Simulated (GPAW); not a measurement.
# Core-hole calculation of the Si K edge in diamond-type (Si)₁₋ₓ(Ge)ₓ at x = 0.75, part 2 of 3

Aim: the Si K edge in diamond-type (Si)₁₋ₓ(Ge)ₓ at x = 0.75, one member of a composition series.

GPAW 26.7.0; X-ray absorption from dipole matrix elements to empty bands, plane-wave PAW LDA.

So far. Step 3 (The field without a hole): The mesh shows a gap of only 0.18 eV, so the system is treated as a metal and the core electron is put at the Fermi level (neutral cell).

### 5. Spectrum with XCH, Si atom 1

The holes are 7.9 Å apart. In GPAW the data set carries the hole's charge, so charge=0 means a charged cell and charge=-1 a neutral one. The excited electron is kept in the cell, where it fills the lowest empty states and screens the hole. After the field has converged, empty bands are computed with the density fixed and the dipole matrix elements are summed.

The absorber has 1 Si at 2.37 Å and 3 Ge at 2.41 Å (tetrahedral).

xas.py reads:

```python
import numpy as np
from ase import Atoms
from ase.parallel import parprint, paropen
from gpaw import GPAW, PW, FermiDirac, Mixer, MixerDif, setup_paths
from gpaw.test import gen
setup_paths.insert(0, '.')
gen('Si', name='fch1s', xcname='LDA', corehole=(1, 0, 1), write_xml=True)
from gpaw.mpi import world
world.barrier()

atoms = Atoms('SiGe2SiGe9SiGeSi',
    cell=[[0, 5.60125, 5.60125],
     [5.60125, 0, 5.60125],
     [5.60125, 5.60125, 0]],
    scaled_positions=[[0.0033436, 0.0020475, 0.9943117],
     [0.1256192, 0.124125, 0.1222543],
     [0.0019112, 0.9991638, 0.5002588],
     [0.1234101, 0.122282, 0.6278788],
     [0.9949475, 0.5020491, 0.0006396],
     [0.1221305, 0.6299632, 0.1231311],
     [0.9949429, 0.496123, 0.5024748],
     [0.124123, 0.6228421, 0.6242602],
     [0.5034886, 0.9954841, 0.0035882],
     [0.6312593, 0.1227711, 0.1262085],
     [0.4971919, 0.9978645, 0.5055063],
     [0.6255959, 0.1254272, 0.6272258],
     [0.5014899, 0.5020556, 0.9976707],
     [0.6243168, 0.624714, 0.1243881],
     [0.5020334, 0.5033826, 0.4967486],
     [0.6230116, 0.6257247, 0.6256326]],
    pbc=True)
atoms.calc = calc = GPAW(legacy_gpaw=True, mode=PW(400, force_complex_dtype=True), xc='LDA', setups={0: 'fch1s'},
    kpts={'size': (3, 3, 3), 'gamma': True}, occupations=FermiDirac(0.1),
    charge=-1, mixer=Mixer(0.1, 5, 50), maxiter=150,
    convergence={'density': 0.0001, 'eigenstates': 1e-6}, txt='scf.txt')
energy = atoms.get_potential_energy() + calc.get_reference_energy()
ef = calc.get_fermi_level()
out = dict(energy=energy, fermi=ef, forces=atoms.get_forces().tolist())
parprint(f'all-electron energy {energy:.4f} eV, Fermi level {ef:.4f} eV')
ev = np.array([[calc.get_eigenvalues(k, s) for k in range(len(calc.get_ibz_k_points()))] for s in range(calc.get_number_of_spins())])
out['homo'], out['lumo'], out['counts'] = ev[ev < ef].max(), ev[ev > ef].min(), sorted(set((ev < ef).sum((0, 2)).tolist()))
out['filled'] = (ev[:, 0] < ef).sum(1).tolist()

from ase.units import Ha
from gpaw.xas import dipole_matrix_elements
nb = int(calc.get_number_of_electrons() / 2) + 180
top, nb = nb, nb + 8 + nb // 12
nscf = calc.fixed_density(kpts={'size': (4, 4, 4), 'gamma': True}, nbands=nb,
    convergence={'bands': top, 'eigenstates': 5e-3}, maxiter=60, txt='nscf.txt')
cell = atoms.cell.array
ops = [cell.T @ U.T @ np.linalg.inv(cell.T) for U in nscf.wfs.kd.symmetry.op_scc]
E = np.arange(-6, 30, 0.1)
fwhm = np.interp(E, [4, 25], [0.9, 3.5])
Y, X, zero, highest = 0, 0, 1e9, 1e9
for spin in range(nscf.get_number_of_spins()):
    wfs = nscf.wfs
    mine = wfs.bd.get_slice()  # this rank's bands
    A = dipole_matrix_elements(wfs.setups[0])
    eps = np.zeros((wfs.kd.nibzkpts, nb))
    d = np.zeros((3, A.shape[1], wfs.kd.nibzkpts, nb), complex)
    for kpt in wfs.kpt_u:
        if kpt.s == spin and 0 in kpt.P_ani:
            eps[kpt.k, mine] = kpt.eps_n * Ha
            d[:, :, kpt.k, mine] = (kpt.weight * wfs.nspins / 2) ** 0.5 * np.inner(A, kpt.P_ani[0])
    world.sum(eps)
    world.sum(d)
    T = np.einsum('amkn,bmkn->abkn', d, d.conj()).real
    T = sum(np.einsum('ai,ijkn,bj->abkn', R, T, R) for R in ops) / len(ops)
    empty = eps > ef
    zero, highest = min(zero, eps[empty].min()), min(highest, eps[:, top - 1].min())
    lines = [(eps, T, empty)] if spin == 0 else lines + [(eps, T, empty)]
for eps, T, empty in lines:
    f = np.einsum('aakn->akn', T).reshape(3, -1)
    x = eps.ravel() - zero
    w = np.interp(x, E, fwhm) / 2.35482
    g = np.exp(-0.5 * ((E[:, None] - x) / w) ** 2) / (w * (2 * np.pi) ** 0.5)
    Y = Y + (f * empty.ravel()) @ g.T
    X = X + (f * ~empty.ravel()) @ g.T
out.update(E=E.round(2).tolist(), xas=Y.tolist(), xes=X.tolist(), zero=zero, valid=highest - zero, nk=len(eps), nb=nb)
for i in range(0, len(E), 10):
    parprint(f'{E[i]:7.2f}', *(f'{v:10.3e}' for v in Y[:, i]))
import json
with paropen('out.json', 'w') as f:
    json.dump(out, f)
```

The run is started by

```bash
> OMP_NUM_THREADS=1 mpirun -n 4 gpaw python xas.py
```

Numbers of over 12 decimals in the logs are rounded to 6 here.

The log of the run:

```text
Input parameters:
  charge: -1
  convergence: {density: 0.0001,
                eigenstates: 1e-06}
  kpts: {gamma: True,
         size: (3, 3, 3)}
  maxiter: 150
  mixer: {backend: pulay,
          beta: 0.1,
          method: separate,
          nmaxold: 5,
          weight: 50}
  mode: {ecut: 400.0,
         force_complex_dtype: True,
         name: pw}
  occupations: {fixmagmom: False,
                name: fermi-dirac,
                width: 0.1}
  setups: {0: fch1s}

Initialize ...

[... PAW data sets ...]

Reference energy: -713795.073827  # eV

Spin-paired calculation

[... convergence settings ...]
Symmetries present (total): 1
  [... symmetry matrices ...]

27 k-points: 3 x 3 x 3 Monkhorst-Pack grid
14 k-points in the irreducible part of the Brillouin zone
       k-points in crystal coordinates                weights
   0:     0.00000000    0.00000000    0.00000000          1/27
   1:     0.00000000    0.00000000    0.33333333          2/27
   2:     0.00000000    0.33333333   -0.33333333          2/27
   3:     0.00000000    0.33333333    0.00000000          2/27
   4:     0.00000000    0.33333333    0.33333333          2/27
   5:     0.33333333   -0.33333333   -0.33333333          2/27
   6:     0.33333333   -0.33333333    0.00000000          2/27
   7:     0.33333333   -0.33333333    0.33333333          2/27
   8:     0.33333333    0.00000000   -0.33333333          2/27
   9:     0.33333333    0.00000000    0.00000000          2/27
          ...
  13:     0.33333333    0.33333333    0.33333333          2/27

Wave functions: Plane wave expansion
  Cutoff energy: 400.000 eV
  Number of coefficients (min, max): 6374, 6405
  Pulay-stress correction: 0.000000 eV/Ang^3 (de/decut=0.000000)
  Using FFTW library
  Wavefunction extrapolation:
    Improved wavefunction reuse through dual PAW basis

Occupation numbers: Fermi-Dirac:
  width: 0.1000  # eV

Eigensolver
   Davidson(niter=2)

Densities:
  Coarse grid: 40*40*40 grid
  Fine grid: 80*80*80 grid
  Total Charge: 0.000000

Density mixing:
  Method: separate
  Backend: pulay
  Linear mixing parameter: 0.1
  old densities: 5
  Width of damping distribution: 1.1
  Damping of long wavelength oscillations: 50

[... Hamiltonian set-up ...]
Number of atoms: 16
Number of atomic orbitals: 64
Number of bands in calculation: 43
Number of valence electrons: 65
Bands to converge: occupied

... initialized

Initializing position-dependent things.

Density initialized from atomic densities
Creating initial wave functions:
  43 bands from LCAO basis set

                      Ge
                           Ge
             Ge         Si
                  Ge         Ge
                Si
                    Ge
                  Ge
         Ge            GeGe

              Ge

                Si
                    Si
       Ge

Atomic positions and initial magnetic moments

Positions:
   0 Si     5.580857    5.588117    0.030197    ( 0.0000,  0.0000,  0.0000)
   1 Ge     1.380032    1.388401    1.398880    ( 0.0000,  0.0000,  0.0000)
   2 Ge     8.398641    2.812780    5.607271    ( 0.0000,  0.0000,  0.0000)
   3 Si     4.201838    4.208157    1.376183    ( 0.0000,  0.0000,  0.0000)
   4 Ge     2.815685    5.576532    8.385052    ( 0.0000,  0.0000,  0.0000)
   5 Ge     4.218269    1.373772    4.212665    ( 0.0000,  0.0000,  0.0000)
   6 Ge     5.593396    8.387411    8.351833    ( 0.0000,  0.0000,  0.0000)
[...]
13 Si     4.195908    4.193683    6.996134    ( 0.0000,  0.0000,  0.0000)
  14 Ge     5.601985    5.594428    5.631586    ( 0.0000,  0.0000,  0.0000)
  15 Si     7.009165    6.993968    6.994484    ( 0.0000,  0.0000,  0.0000)

Unit cell:
           periodic     x           y           z      points  spacing
  1. axis:    yes    0.000000    5.601250    5.601250    40     0.1617
  2. axis:    yes    5.601250    0.000000    5.601250    40     0.1617
  3. axis:    yes    5.601250    5.601250    0.000000    40     0.1617

  Lengths:   7.921364   7.921364   7.921364
  Angles:   60.000000  60.000000  60.000000

Effective grid spacing dv^(1/3) = 0.1764

iter:   1  -100.488456
iter:   2   -97.543816   -1.68  -0.80
iter:   3   -95.820053   -1.57  -0.87
iter:   4   -95.608009   -2.11  -1.02
iter:   5   -95.449192   -2.48  -1.25
iter:   6   -95.448177   -3.56  -2.01
iter:   7   -95.438498c  -3.72  -1.99
iter:   8   -95.442314c  -3.58  -2.40
iter:   9   -95.436103c  -3.93  -2.47
iter:  10   -95.436136c  -6.08c -3.12
iter:  11   -95.436370c  -5.48  -3.26
iter:  12   -95.436114c  -5.39  -3.42
iter:  13   -95.436167c  -6.43c -3.42
iter:  14   -95.436217c  -6.53c -3.67
iter:  15   -95.436181c  -7.49c -3.95
iter:  16   -95.436189c  -7.91c -4.27c

Converged after 16 iterations.

Dipole moment: (-23.904894, -23.979393, -23.269459) |e|*Ang

Energy contributions relative to reference atoms: (reference = -713795.073827)

Kinetic:       +201.141324
Potential:     -184.308907
External:        +0.000000
XC:            -112.157764
Entropy (-ST):   -0.088536
Local:           -0.066574
SIC:             +0.000000
--------------------------
Free energy:    -95.480457
Extrapolated:   -95.436189

Showing only first 2 kpts
 Kpt  Band  Eigenvalues  Occupancy
  0    30      5.42233    1.98478
  0    31      5.47283    1.97491
  0    32      5.47433    1.97453
  0    33      5.60305    1.91073

  1    30      4.96764    1.99984
  1    31      4.99326    1.99979
  1    32      5.76044    1.63205
[...]
Fermi level: 5.90940

No gap
No difference between direct/indirect transitions

Forces in eV/Ang:
  0 Si   -0.19781   -0.20604    0.15251
  1 Ge    0.11777    0.10544    0.11170
  2 Ge    0.07451    0.05935   -0.19104
  3 Si    0.06357    0.06120   -0.03438
  4 Ge   -0.00938   -0.25484   -0.00863
  5 Ge   -0.12755    0.11007   -0.09363
  6 Ge    0.21493    0.05312   -0.04895
[...]
13 Si    0.03344    0.02676    0.00331
 14 Ge    0.00094    0.01017    0.01296
 15 Si   -0.01451   -0.00738   -0.02416
Scalar-relativistic atomic LDA calculation for Si (Silicon, Z=14)
Core hole in 1s state (1s occupation: 1.0)
450 radial gridpoints.
|------------------------------------------------|
|------------------------------------------------|
[... the atom generator's iteration count ...]

Energy contributions:
-------------------------
Kinetic:     +220.780583
XC:           -16.024777
Potential:   -425.439960
-------------------------
Total:       -220.684154

state      eigenvalue         ekin         rmax
-----------------------------------------------
1s^1.0 :   -70.908741    95.421565        0.072
2s^2.0 :    -6.456485    14.802915        0.434
2p^6.0 :    -4.992185    14.606350        0.356
3s^2.0 :    -0.832237     2.282916        1.576
3p^2.0 :    -0.531202     1.774628        1.742
-----------------------------------------------
(units: Bohr and Hartree)

Generating PAW setup
Kinetic energy of the core from tauc = 213.098295
Cutoffs:
rc(s)=2.000
rc(p)=2.000
rc(d)=2.000
rc(vbar)=1.800
rc(comp)=2.000
rc(nct)=2.000

Kinetic energy of the core states: 212.665494
Charge: 1.0
Core electrons: 9.0
Valence electrons: 4.0
Pseudo-core charge: 0.076274
Shape function alpha=2.500
Pseudo-electron charge 4.459138
state    eigenvalue         norm
--------------------------------
3s(2) :    -0.832237     1.189334
*s    :     0.167763
3p(2) :    -0.531202     1.002098
*p    :     0.468798
*d    :     0.000000
--------------------------------

Diagonalizing with gridspacing h=0.050

state   all-electron     PAW
-------------------------------
3s:      -0.832237    -0.832487
3p:      -0.531202    -0.531501
*d:                   -0.147046
*f:                   -0.019078
-------------------------------
all-electron energy -713890.5100 eV, Fermi level 5.9094 eV
[...]
27.00  4.414e-06  4.422e-06  4.398e-06
  28.00  3.914e-06  3.926e-06  3.912e-06
  29.00  3.319e-06  3.337e-06  3.339e-06
```

It took 3.7 min on 4 MPI ranks of Intel Xeon Platinum 8488C (Sapphire Rapids), shared host; peak memory 0.7 GiB.

The Si K spectrum, Si atom 1, excited-electron core hole (neutral cell) (energy from the lowest empty level; intensity scaled to a mean of 1 over the first 20 eV):

| E (eV) | intensity |
| --- | --- |
| -2.0 | 0.00 |
| -1.5 | 0.00 |
| -1.0 | 0.00 |
| -0.5 | 0.08 |
| 0.0 | 0.67 |
| 0.5 | 1.43 |
| 1.0 | 1.49 |
| 1.5 | 1.26 |
| 2.0 | 1.01 |
| 2.5 | 1.32 |
| 3.0 | 1.97 |
| 3.5 | 1.99 |
| 4.0 | 1.52 |
| 4.5 | 1.01 |
| 5.0 | 0.86 |
| 5.5 | 1.02 |
| 6.0 | 1.32 |
| 6.5 | 1.29 |
| 7.0 | 0.94 |
| 7.5 | 0.83 |
| 8.0 | 0.98 |
| 8.5 | 1.12 |
| 9.0 | 1.14 |
| 9.5 | 1.09 |
| 10.0 | 1.04 |
| 10.5 | 1.01 |
| 11.0 | 0.98 |
| 11.5 | 0.96 |
| 12.0 | 0.94 |
| 12.5 | 0.89 |
| 13.0 | 0.79 |
| 13.5 | 0.66 |
| 14.0 | 0.57 |
| 14.5 | 0.52 |
| 15.0 | 0.53 |
| 15.5 | 0.58 |
| 16.0 | 0.65 |
| 16.5 | 0.72 |
| 17.0 | 0.76 |
| 17.5 | 0.79 |
| 18.0 | 0.79 |
| 18.5 | 0.79 |
| 19.0 | 0.80 |
| 19.5 | 0.80 |
| 20.0 | 0.81 |
| 20.5 | 0.80 |
| 21.0 | 0.78 |
| 21.5 | 0.75 |
| 22.0 | 0.73 |
| 22.5 | 0.73 |
| 23.0 | 0.74 |
| 23.5 | 0.77 |
| 24.0 | 0.80 |
| 24.5 | 0.83 |
| 25.0 | 0.85 |
| 25.5 | 0.86 |
| 26.0 | 0.84 |

Main maxima below 24 eV (height): 0.8 eV (1.53), 3.3 eV (2.07), 6.2 eV (1.37), 8.8 eV (1.14) and 19.8 eV (0.81). A K edge sees empty p states on the absorber.

The total-energy difference is 1843.71 eV. One term is added: -14.86 eV, since the hole is spin-paired here and a spin-polarised one costs that much less in the free atom (computed apart). The photon energy is then 1828.85 eV. The tabulated edge of the element is 1839 eV. The functional leaves an error in such absolute values: in the free atom LDA prices this hole 7.8 eV below PBE (computed apart), and PBE is itself good to a few eV.

### 6. Reference energy of the cell

The absorbing element, whose data set is made anew, changes for the next run, so it gets a reference energy of its own.

scf.py reads:

```python
import numpy as np
from ase import Atoms
from ase.parallel import parprint, paropen
from gpaw import GPAW, PW, FermiDirac, Mixer, MixerDif, setup_paths
from gpaw.test import gen
setup_paths.insert(0, '.')
gen('Ge', name='nch1s', xcname='LDA', corehole=(1, 0, 0), write_xml=True)
from gpaw.mpi import world
world.barrier()

atoms = Atoms('SiGe2SiGe9SiGeSi',
    cell=[[0, 5.60125, 5.60125],
     [5.60125, 0, 5.60125],
     [5.60125, 5.60125, 0]],
    scaled_positions=[[0.0033436, 0.0020475, 0.9943117],
     [0.1256192, 0.124125, 0.1222543],
     [0.0019112, 0.9991638, 0.5002588],
     [0.1234101, 0.122282, 0.6278788],
     [0.9949475, 0.5020491, 0.0006396],
     [0.1221305, 0.6299632, 0.1231311],
     [0.9949429, 0.496123, 0.5024748],
     [0.124123, 0.6228421, 0.6242602],
     [0.5034886, 0.9954841, 0.0035882],
     [0.6312593, 0.1227711, 0.1262085],
     [0.4971919, 0.9978645, 0.5055063],
     [0.6255959, 0.1254272, 0.6272258],
     [0.5014899, 0.5020556, 0.9976707],
     [0.6243168, 0.624714, 0.1243881],
     [0.5020334, 0.5033826, 0.4967486],
     [0.6230116, 0.6257247, 0.6256326]],
    pbc=True)
atoms.calc = calc = GPAW(legacy_gpaw=True, mode=PW(400, force_complex_dtype=True), xc='LDA', setups={1: 'nch1s'},
    kpts={'size': (3, 3, 3), 'gamma': True}, occupations=FermiDirac(0.1),
    charge=0, mixer=Mixer(0.1, 5, 50), maxiter=150,
    convergence={'density': 0.0001, 'eigenstates': 1e-6}, txt='scf.txt')
energy = atoms.get_potential_energy() + calc.get_reference_energy()
ef = calc.get_fermi_level()
out = dict(energy=energy, fermi=ef, forces=atoms.get_forces().tolist())
parprint(f'all-electron energy {energy:.4f} eV, Fermi level {ef:.4f} eV')
ev = np.array([[calc.get_eigenvalues(k, s) for k in range(len(calc.get_ibz_k_points()))] for s in range(calc.get_number_of_spins())])
out['homo'], out['lumo'], out['counts'] = ev[ev < ef].max(), ev[ev > ef].min(), sorted(set((ev < ef).sum((0, 2)).tolist()))
out['filled'] = (ev[:, 0] < ef).sum(1).tolist()
import json
with paropen('out.json', 'w') as f:
    json.dump(out, f)
```

The run is started by

```bash
> OMP_NUM_THREADS=1 mpirun -n 4 gpaw python scf.py
```

The log of the run:

```text
Input parameters:
  convergence: {density: 0.0001,
                eigenstates: 1e-06}
  kpts: {gamma: True,
         size: (3, 3, 3)}
  maxiter: 150
  mixer: {backend: pulay,
          beta: 0.1,
          method: separate,
          nmaxold: 5,
          weight: 50}
  mode: {ecut: 400.0,
         force_complex_dtype: True,
         name: pw}
  occupations: {fixmagmom: False,
                name: fermi-dirac,
[...]
4s(2) :    -0.438785     1.111852
*s    :     0.561215
4p(2) :    -0.148734     1.010717
*p    :     0.851266
*d    :     0.000000
--------------------------------

Diagonalizing with gridspacing h=0.050

state   all-electron     PAW
-------------------------------
4s:      -0.438785    -0.439067
4p:      -0.148734    -0.148919
*d:                    0.033272
*f:                    0.068661
-------------------------------
all-electron energy -715734.2183 eV, Fermi level 5.6500 eV
[key lines of the parts left out:]
Converged after 15 iterations.
Dipole moment: (-23.535650, -23.568130, -22.613992) |e|*Ang
Free energy:    -85.569091
Fermi level: 5.65005
```

Wall time 28 s (4 MPI ranks); peak memory 0.31 GiB.

Reference energy: -715734.218 eV with the cores included.

(Part 2 of 3 ends here.)

[Banner, clock and machine lines of the logs are left out without a mark of their own.]

[Logs are printed without paths, hosts, clocks, repeated set-up lines and the standing remarks that a program may print on its own settings, such as how far it seeks lower states.]

[Hosts, paths, dates, database ids (printed as entryN), source tags and the programs' standing remarks are cut or masked in the printed files.]

[Lists of maxima count a maximum above −3 eV only where it reaches 4 % of the highest in the window and stands out from its surroundings by 2 % of it (1.5 % where it reaches 55 %); shoulders and weaker maxima are passed over, and of the rest the first, up to two pre-edge ones and the few strongest are named.]
